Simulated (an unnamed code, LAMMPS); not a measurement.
# Amorphous Cd12Hg24S36 (72 atoms): cost and accuracy of settings, part 4 of 4

One fixed geometry of amorphous Cd12Hg24S36 (72 atoms) is solved on a ladder of settings. A setting counts as converged where the r.m.s. difference of forces stays under 1 % of the r.m.s. force.

unnamed code; Kohn-Sham DFT, PBE, PAW (set soft_2, large core), plane waves.

The cell: 12 Cd, 24 Hg and 36 S. The quench rate of 1000 K/ps is many orders above laboratory rates. The network of bonds at the start is that of the classical potential that made the cell. Sampling is at Γ alone, for a cell whose shortest periodic width is 12 Å. No spin–orbit coupling is included.

So far. Step 11 (Small-core PAW): Forces differ from the reference by 0.67 meV/Å r.m.s., 0.17 % of their size. Step 12 (Other settings): Forces differ from the reference by 0.28 meV/Å r.m.s., 0.070 % of their size, well within a tolerance of 1 %; the energy by -1.2 meV/atom. It took 4.1 min and 14 cycles; the reference's time can't be set against it, since the two runs asked for unlike analyses.

## (14) The reference in detail

The comparisons rest on this run, so its electronic structure is set out here.

Neighbours are counted within 3.15 Å (S-Hg), 3.12 Å (S-Cd).

Length of the force by element and coordination:

| element | coordination | atoms | mean length of the force (eV/Å) | spread | least | most |
| --- | --- | --- | --- | --- | --- | --- |
| Cd | all | 12 | 0.485 | 0.170 | 0.167 | 0.794 |
| Cd | 2 | 1 | 0.357 | 0 | 0.357 | 0.357 |
| Cd | 3 | 5 | 0.612 | 0.162 | 0.380 | 0.794 |
| Cd | 4 | 6 | 0.401 | 0.113 | 0.167 | 0.514 |
| Hg | all | 24 | 0.590 | 0.249 | 0.151 | 1.18 |
| Hg | 2 | 5 | 0.642 | 0.190 | 0.349 | 0.905 |
| Hg | 3 | 9 | 0.590 | 0.259 | 0.151 | 1.18 |
| Hg | 4 | 10 | 0.565 | 0.262 | 0.159 | 0.939 |
| S | all | 36 | 0.711 | 0.292 | 0.252 | 1.54 |
| S | 1 | 2 | 0.586 | 0.0409 | 0.545 | 0.627 |
| S | 2 | 5 | 0.996 | 0.281 | 0.775 | 1.54 |
| S | 3 | 11 | 0.710 | 0.313 | 0.358 | 1.38 |
| S | 4 | 17 | 0.658 | 0.247 | 0.252 | 1.05 |
| S | 5 | 1 | 0.427 | 0 | 0.427 | 0.427 |

Löwdin charges by element and coordination (they lack the spilled electrons, 0.098 e an atom on average):

| element | coordination | atoms | mean charge (e) | spread | least | most |
| --- | --- | --- | --- | --- | --- | --- |
| Cd | all | 12 | 1.15 | 0.0869 | 0.958 | 1.25 |
| Cd | 2 | 1 | 0.958 | 0 | 0.958 | 0.958 |
| Cd | 3 | 5 | 1.09 | 0.0205 | 1.05 | 1.11 |
| Cd | 4 | 6 | 1.22 | 0.0191 | 1.20 | 1.25 |
| Hg | all | 24 | 0.840 | 0.137 | 0.574 | 1.06 |
| Hg | 2 | 5 | 0.668 | 0.0553 | 0.574 | 0.734 |
| Hg | 3 | 9 | 0.825 | 0.088 | 0.685 | 0.978 |
| Hg | 4 | 10 | 0.939 | 0.108 | 0.656 | 1.06 |
| S | all | 36 | -0.746 | 0.157 | -0.973 | -0.312 |
| S | 1 | 2 | -0.379 | 0.067 | -0.446 | -0.312 |
| S | 2 | 5 | -0.573 | 0.0973 | -0.750 | -0.463 |
| S | 3 | 11 | -0.729 | 0.0776 | -0.867 | -0.610 |
| S | 4 | 17 | -0.841 | 0.0996 | -0.973 | -0.595 |
| S | 5 | 1 | -0.903 | 0 | -0.903 | -0.903 |

Density of states as counts of states in windows of 1 eV (from the Fermi level), total and the larger projections:

| from (eV) | to (eV) | total | Hg d | S p | Cd d | Hg s | S s |
| --- | --- | --- | --- | --- | --- | --- | --- |
| -14 | -13 | 3.3 | 0.1 | 0.0 | 0.1 | 0.3 | 2.6 |
| -13 | -12 | 45.9 | 1.3 | 0.5 | 0.9 | 1.9 | 40.0 |
| -12 | -11 | 22.8 | 0.7 | 0.4 | 0.6 | 0.4 | 20.3 |
| -11 | -9 | 0.0 | 0.0 | 0.0 | 0.0 | 0.0 | 0.0 |
| -9 | -8 | 83.8 | 1.5 | 2.1 | 79.2 | 0.3 | 0.5 |
| -8 | -7 | 47.2 | 10.0 | 2.1 | 34.1 | 0.4 | 0.6 |
| -7 | -6 | 211.9 | 194.7 | 9.9 | 2.2 | 2.2 | 1.7 |
| -6 | -5 | 26.3 | 17.9 | 3.5 | 0.3 | 3.4 | 0.6 |
| -5 | -4 | 33.5 | 4.1 | 15.5 | 0.4 | 9.5 | 1.3 |
| -4 | -3 | 34.9 | 2.3 | 23.3 | 0.4 | 4.3 | 1.0 |
| -3 | -2 | 46.6 | 2.4 | 38.7 | 0.6 | 2.0 | 0.7 |
| -2 | -1 | 56.5 | 2.7 | 47.9 | 0.7 | 1.9 | 0.6 |
| -1 | 0 | 35.1 | 1.1 | 28.4 | 0.2 | 2.5 | 0.5 |
| 0 | 1 | 29.1 | 0.5 | 18.5 | 0.1 | 5.9 | 0.4 |
| 1 | 2 | 21.3 | 0.2 | 8.8 | 0.0 | 6.9 | 0.4 |
| 2 | 3 | 17.3 | 0.1 | 5.1 | 0.0 | 3.1 | 0.3 |
| 3 | 4 | 24.6 | 0.1 | 3.3 | 0.0 | 1.1 | 0.2 |
| 4 | 5 | 34.2 | 0.1 | 2.1 | 0.0 | 0.6 | 0.1 |

The stored curve holds about 648 of the 744 electrons; the rest, give or take the few that broadening carries across the Fermi level, lie in deeper levels below its range.

The levels nearest the highest filled one (over half full), pooled over k-points and spins:

| level less the highest filled one (eV) | occupation |
| --- | --- |
| -0.384 | 2 |
| -0.288 | 2 |
| -0.218 | 2 |
| -0.200 | 2 |
| -0.0779 | 1.96 |
| 0 | 1.41 |
| 0.0606 | 0.351 |
| 0.0796 | 0.18 |
| 0.0975 | 0.093 |
| 0.213 | 0.001 |
| 0.253 | 0 |
| 0.301 | 0 |

Valence density in the ac plane at fractional y = 0.618, with atoms of Cd and Hg and S within 0.2 Å of it. It is the smooth field of the valence electrons, not physical close to the nuclei.

Values in e/Å³, 13 rows by 16 columns, each cell a mean:
```
 0  2  2  0  0  0  2  1  0  1  1  0  0  0  0  0
 0  2  2  0  0  0  1  1  0  1  1  0  0  0  0  0
 0  0  0  1  1  1  0  0  0  0  0  0  0  0  0  0
 0  0  0  0  1  1  0  0  0  0  0  0  0  4  8  1
 0  0  0  0  0  0  0  0  0  0  0  0  0  5  8  1
 0  0  1  1  0  1  1  0  0  0  2  2  1  0  0  0
 0  0  0  0  0  0  0  0  0  0  1  2  0  0  0  0
 0  0  0  0  0  1  1  0  0  0  0  0  0  0  0  0
 0  0  0  0  0  8 11  1  1  2  1  0  0  0  0  0
 0  2  1  0  0  1  1  0  1  4  2  0  0  0  0  0
 1 14  5  0  0  0  0  0  0  1  0  0  0  0  1  0
 0  1  1  0  0  0  0  0  0  0  0  0  0  0  1  0
 0  0  0  0  0  0  0  0  0  0  0  0  1  1  0  0
```
Columns run along a (12.3 Å), rows up along c (12.3 Å). Atoms in or near the plane, at fractional coordinates: Cd at (0.37, 0.34), Cd at (0.88, 0.68), Cd at (0.10, 0.19), Hg at (0.11, 0.92), Hg at (0.59, 0.27), S at (0.28, 0.78), S at (0.62, 0.90).

ELF in the ac plane at fractional y = 0.618, with atoms of Cd and Hg and S within 0.2 Å of it. It is the smooth field of the valence electrons, not physical close to the nuclei.

Values, 13 rows by 16 columns, each cell a mean:
```
0.27 0.23 0.24 0.24 0.11 0.28 0.32 0.32 0.40 0.79 0.78 0.52 0.15 0.17 0.28 0.30
0.30 0.24 0.24 0.35 0.53 0.37 0.31 0.29 0.46 0.62 0.60 0.68 0.10 0.24 0.64 0.66
0.17 0.17 0.25 0.73 0.46 0.77 0.34 0.08 0.17 0.50 0.57 0.26 0.05 0.17 0.36 0.43
0.07 0.03 0.15 0.64 0.73 0.73 0.25 0.02 0.02 0.05 0.06 0.07 0.15 0.41 0.51 0.20
0.42 0.24 0.12 0.15 0.21 0.31 0.41 0.16 0.10 0.11 0.21 0.29 0.21 0.41 0.52 0.25
0.77 0.46 0.28 0.31 0.37 0.78 0.83 0.46 0.20 0.23 0.28 0.25 0.32 0.16 0.17 0.55
0.48 0.28 0.26 0.28 0.29 0.65 0.71 0.35 0.08 0.17 0.29 0.25 0.26 0.10 0.05 0.30
0.05 0.04 0.06 0.07 0.12 0.26 0.28 0.15 0.07 0.10 0.15 0.32 0.54 0.40 0.07 0.03
0.04 0.05 0.05 0.08 0.17 0.53 0.62 0.23 0.31 0.29 0.27 0.44 0.73 0.55 0.10 0.02
0.14 0.30 0.22 0.20 0.20 0.24 0.28 0.24 0.34 0.06 0.27 0.22 0.28 0.20 0.32 0.24
0.27 0.68 0.45 0.16 0.11 0.06 0.07 0.16 0.32 0.34 0.28 0.08 0.12 0.61 0.82 0.69
0.22 0.27 0.22 0.12 0.05 0.08 0.11 0.06 0.06 0.07 0.04 0.06 0.16 0.43 0.75 0.65
0.13 0.23 0.23 0.15 0.09 0.19 0.25 0.24 0.12 0.33 0.36 0.14 0.25 0.24 0.20 0.14
```
Columns run along a (12.3 Å), rows up along c (12.3 Å). Atoms in or near the plane, at fractional coordinates: Cd at (0.37, 0.34), Cd at (0.88, 0.68), Cd at (0.10, 0.19), Hg at (0.11, 0.92), Hg at (0.59, 0.27), S at (0.28, 0.78), S at (0.62, 0.90).

Mean Löwdin charges: Cd +1.15, Hg +0.84, S -0.75 e (they miss 0.95 % of the electrons, so they add up to more than the cell's charge). Within 0.4 eV of the Fermi level the largest share is S p (78 % of the projected weight).

## (15) Structure statistics

These statistics describe the geometry on which the runs were made.

Density 6.45 g/cm³, 26.15 Å³ an atom.

Pair distribution functions g(r), in bins of 0.2 Å:

| r (Å) | total | S-S | S-Hg | S-Cd | Hg-Hg | Hg-Cd | Cd-Cd |
| --- | --- | --- | --- | --- | --- | --- | --- |
| 2.40 | 0.05 | 0.00 | 0.00 | 0.28 | 0.00 | 0.00 | 0.00 |
| 2.60 | 3.31 | 0.00 | 5.68 | 8.52 | 0.00 | 0.00 | 0.00 |
| 2.80 | 1.19 | 0.00 | 2.48 | 1.55 | 0.00 | 0.98 | 0.00 |
| 3.00 | 0.82 | 1.89 | 0.86 | 0.00 | 0.00 | 0.60 | 0.00 |
| 3.20 | 0.77 | 1.51 | 0.34 | 0.00 | 2.53 | 0.00 | 0.00 |
| 3.40 | 1.03 | 1.42 | 0.31 | 1.33 | 1.79 | 1.12 | 0.92 |
| 3.60 | 0.62 | 0.45 | 0.52 | 0.26 | 1.42 | 1.20 | 0.00 |
| 3.80 | 0.70 | 0.33 | 0.48 | 0.71 | 1.08 | 1.28 | 2.83 |
| 4.00 | 1.50 | 1.71 | 1.47 | 0.77 | 1.64 | 1.94 | 1.94 |
| 4.20 | 1.57 | 2.22 | 0.75 | 1.09 | 1.77 | 2.94 | 2.34 |
| 4.40 | 1.39 | 1.73 | 1.48 | 0.98 | 1.23 | 1.08 | 1.58 |
| 4.60 | 0.96 | 0.77 | 1.08 | 1.08 | 0.37 | 1.35 | 1.47 |
| 4.80 | 1.01 | 1.05 | 1.06 | 0.84 | 1.13 | 0.91 | 0.92 |
| 5.00 | 0.83 | 0.83 | 0.94 | 0.98 | 0.42 | 0.93 | 0.00 |
| 5.20 | 0.69 | 0.47 | 0.90 | 0.78 | 0.68 | 0.38 | 0.77 |
| 5.40 | 0.83 | 0.96 | 0.74 | 0.89 | 0.53 | 1.07 | 0.72 |
| 5.60 | 0.81 | 0.55 | 1.03 | 0.99 | 0.74 | 0.67 | 0.32 |
| 5.80 | 0.93 | 0.72 | 1.16 | 1.08 | 0.85 | 0.62 | 0.92 |
| 6.00 | 1.02 | 1.12 | 0.97 | 1.11 | 1.01 | 0.94 | 0.58 |

Bonds by pair of elements; cutoffs follow the first minimum of g(r), held within bounds set by covalent radii, and pairs that aren't listed don't count as bonded:

| pair A-B | cutoff (Å) | bonds | mean length (Å) | spread (Å) | shortest (Å) | B about A | A about B |
| --- | --- | --- | --- | --- | --- | --- | --- |
| S-Hg | 3.15 | 77 | 2.72 | 0.143 | 2.53 | 2.14 | 3.21 |
| S-Cd | 3.12 | 41 | 2.62 | 0.086 | 2.49 | 1.14 | 3.42 |

How many atoms have how many bonded neighbours:

| element | mean | 1 | 2 | 3 | 4 | 5 |
| --- | --- | --- | --- | --- | --- | --- |
| Cd | 3.42 | 0 | 1 | 5 | 6 | 0 |
| Hg | 3.21 | 0 | 5 | 9 | 10 | 0 |
| S | 3.28 | 2 | 5 | 11 | 17 | 1 |

Bond angles, per cent of each kind in bins of 5°:

| angle (°) | S-Hg-S | Hg-S-Hg | Cd-S-Hg | S-Cd-S | Cd-S-Cd |
| --- | --- | --- | --- | --- | --- |
| 55–60 | 1.1 | 0.0 | 0.0 | 0.0 | 0.0 |
| 60–65 | 1.1 | 0.0 | 0.0 | 0.0 | 0.0 |
| 65–70 | 3.3 | 0.0 | 0.0 | 0.0 | 0.0 |
| 70–75 | 1.1 | 7.6 | 0.0 | 0.0 | 0.0 |
| 75–80 | 5.4 | 10.6 | 1.6 | 0.0 | 0.0 |
| 80–85 | 0.0 | 12.1 | 7.9 | 0.0 | 4.8 |
| 85–90 | 6.5 | 7.6 | 3.2 | 0.0 | 4.8 |
| 90–95 | 7.6 | 6.1 | 7.9 | 9.6 | 9.5 |
| 95–100 | 8.7 | 12.1 | 4.8 | 3.9 | 4.8 |
| 100–105 | 9.8 | 4.5 | 14.3 | 13.5 | 14.3 |
| 105–110 | 10.9 | 9.1 | 22.2 | 28.8 | 9.5 |
| 110–115 | 8.7 | 7.6 | 9.5 | 25.0 | 23.8 |
| 115–120 | 9.8 | 3.0 | 4.8 | 5.8 | 4.8 |
| 120–125 | 7.6 | 3.0 | 6.3 | 7.7 | 14.3 |
| 125–130 | 3.3 | 3.0 | 4.8 | 3.9 | 0.0 |
| 130–135 | 5.4 | 1.5 | 1.6 | 0.0 | 0.0 |
| 135–140 | 2.2 | 3.0 | 4.8 | 0.0 | 0.0 |
| 140–145 | 3.3 | 1.5 | 1.6 | 1.9 | 0.0 |
| 145–150 | 2.2 | 0.0 | 1.6 | 0.0 | 9.5 |
| 150–155 | 1.1 | 0.0 | 0.0 | 0.0 | 0.0 |
| 155–160 | 1.1 | 0.0 | 0.0 | 0.0 | 0.0 |
| 160–165 | 0.0 | 4.5 | 1.6 | 0.0 | 0.0 |
| 165–170 | 0.0 | 0.0 | 1.6 | 0.0 | 0.0 |
| 170–175 | 0.0 | 3.0 | 0.0 | 0.0 | 0.0 |

Bond angles (no mean is given where the spread exceeds 20°):

| angle | count | mean (°) | spread (°) |
| --- | --- | --- | --- |
| S-Hg-S | 92 | - | - |
| Hg-S-Hg | 66 | - | - |
| Cd-S-Hg | 63 | 110 | 18.7 |
| S-Cd-S | 52 | 110 | 9.7 |
| Cd-S-Cd | 21 | 110 | 15.8 |

Bond length by coordination (bonds to H left out):

| element | coordination | atoms | mean bond length (Å) |
| --- | --- | --- | --- |
| Cd | 2 | 1 | 2.67 |
| Cd | 3 | 5 | 2.62 |
| Cd | 4 | 6 | 2.62 |
| Hg | 2 | 5 | 2.62 |
| Hg | 3 | 9 | 2.71 |
| Hg | 4 | 10 | 2.75 |
| S | 1 | 2 | 2.67 |
| S | 2 | 5 | 2.68 |
| S | 3 | 11 | 2.65 |
| S | 4 | 17 | 2.70 |
| S | 5 | 1 | 2.73 |

Rings of the network by King's shortest-path rule, up to 12 atoms, one path for each pair of neighbours; H, halogens, alkali and alkaline-earth atoms are left out, and the last column divides by all other atoms, bonded or not:

| ring size (atoms) | rings | per network atom |
| --- | --- | --- |
| 4 | 10 | 0.139 |
| 6 | 32 | 0.444 |
| 8 | 35 | 0.486 |
| 10 | 23 | 0.319 |
| 12 | 7 | 0.097 |

For some of the pairs, g(r) has its first main peak near 3.1 Å (S-S), 2.7 Å (S-Hg), 2.6 Å (S-Cd) and 3.2 Å (Hg-Hg). Counting bonds as in the table, 50 % of Cd atoms have 4, 42 % of Hg atoms have 4 and 47 % of S atoms have 4 bonded neighbours. Rings of 8 atoms are the most common (33 % of those counted); sizes run from 4 to 12, where the search stops.

A closer look about S38, which bears the longest force: 10 atoms, nearest first, numbered in the order of the input, with positions taken from that point.

| atom | x | y | z | distance (Å) | bonds | Löwdin charge (e) | Fx | Fy | Fz (eV/Å) |
| --- | --- | --- | --- | --- | --- | --- | --- | --- | --- |
| S38 | 0.00 | 0.00 | 0.00 | 0.00 | 2 | -0.57 | -0.49 | 1.16 | -0.89 |
| Cd1 | 0.02 | 0.50 | -2.60 | 2.65 | 3 | 1.09 | -0.28 | -0.56 | 0.48 |
| Hg19 | -2.35 | 1.59 | -0.05 | 2.83 | 3 | 0.79 | 0.05 | -0.28 | -0.63 |
| S63 | 2.09 | 2.20 | 0.29 | 3.05 | 3 | -0.67 | -0.29 | 0.19 | -0.15 |
| S58 | -1.16 | 0.56 | 2.86 | 3.14 | 4 | -0.86 | -0.39 | 0.10 | 0.27 |
| S48 | 1.81 | -2.59 | 0.74 | 3.24 | 2 | -0.51 | 0.73 | -0.14 | 0.21 |
| S51 | -1.17 | -3.12 | 0.25 | 3.34 | 4 | -0.72 | -0.37 | -0.38 | -0.53 |
| Hg13 | -2.52 | -1.42 | 1.67 | 3.34 | 3 | 0.90 | 0.01 | 0.11 | -0.60 |
| S59 | 2.57 | -1.59 | -1.99 | 3.62 | 3 | -0.61 | 0.70 | 0.15 | -0.20 |
| Cd8 | 0.17 | 3.53 | -1.14 | 3.72 | 3 | 1.10 | 0.41 | 0.08 | 0.18 |

The column of bonds counts only the pairs S-Hg within 3.15 Å, S-Cd within 3.12 Å; other neighbours, such as metal atoms beside each other in a compound, aren't counted, and periodic images can show an atom twice.

## (16) What came out

* free energy per atom: -5496.2494 eV/atom
* pressure: -1.703 GPa
* r.m.s. force component: 0.3983 eV/Å
* wall time of the 10 DFT runs: 27 min

What this shows: Tightening the reference moves its forces by 0.044 % with a cutoff of 500 eV, within the tolerance. No finished run tests a denser k-mesh on its own, so convergence there is open, and in a cell without a clear gap sampling can be the largest error. Of the other numerical variants, basis.ecutwfc = "58.8 Ry", basis.precision = "f64" and scf.eigensolver.kind = "davidson" (0.070 %) and support functions low (0.21 %) stay within 1 % of the reference; cutoff 200 eV (16 %) lies over 1 %. Among the changes of functional, dispersion, potentials or spin set against this reference that can be judged, rPW86 exchange with PBE correlation+rVV10 moves the forces most, by 94 meV/Å r.m.s. (24 %). Left aside here: functional r2SCAN (small core, 500 eV) (89 meV/Å). At 72 atoms the run with support functions low takes roughly 4.3 times the time of plane waves (whose run also made extra analyses, so the like-for-like ratio is larger), in 16 SCF cycles against 14. Differences between support functions and plane waves include what basis error the plane-wave run still has.

Counting bands leaves a spacing of only 0.061 eV (at Γ alone), which the smearing bridges: 4 levels are partly filled by over 2 %, so a gap, if any, is small at this level. Counting bonds as in the table, 50 % of Cd atoms have 4, 42 % of Hg atoms have 4 and 47 % of S atoms have 4 bonded neighbours.

Caveats: The geometry was minimised with a classical potential after classical dynamics and isn't relaxed at this level: its force components are 0.40 eV/Å r.m.s. The pressure of -1.7 GPa belongs to a cell and atoms that aren't relaxed at this level.

Wall times in the study that this comes from, which may hold more runs than are used here (CdHg2S3, 72 atoms), on shared hosts:

| program | run | level | k-mesh | cutoff | hardware | runs | wall time |
| --- | --- | --- | --- | --- | --- | --- | --- |
| unnamed code | SCF and DOS | PBE | 1×1×1 | 420 eV | 4 threads of Arm Neoverse V1 | 2 | 48 to 51 s each |
| unnamed code | SCF and DOS | PBE | 1×1×1 | 500 eV | 4 threads of Arm Neoverse V1 | 1 | 57 s |
| unnamed code | SCF and DOS | r2SCAN | 1×1×1 | 500 eV | 4 threads of Arm Neoverse V1 | 1 | 2 min |
| unnamed code | SCF and DOS | PBE, low-accuracy support functions | 1×1×1 | 420 eV | 4 threads of Arm Neoverse V1 | 1 | 3.5 min |
| unnamed code | SCF and DOS | BLYP | 1×1×1 | 420 eV | 4 threads of Arm Neoverse V1 | 1 | 46 s |
| unnamed code | SCF and DOS (altered settings) | PBE | 1×1×1 | 200 eV | 4 threads of Arm Neoverse V1 | 1 | 19 s |
| unnamed code | SCF and DOS | – | 1×1×1 | 420 eV | 4 threads of Arm Neoverse V1 | 1 | 70 s |
| unnamed code | SCF and DOS | PBE | 1×1×1 | 800 eV | 4 threads of Arm Neoverse V1 | 1 | 4.1 min |

[Logs are printed without paths, hosts, clocks, repeated set-up lines and the standing remarks that a program may print on its own settings, such as how far it seeks lower states.]

[Hosts, paths, dates, database ids (printed as entryN), source tags and the programs' standing remarks are cut or masked in the printed files.]
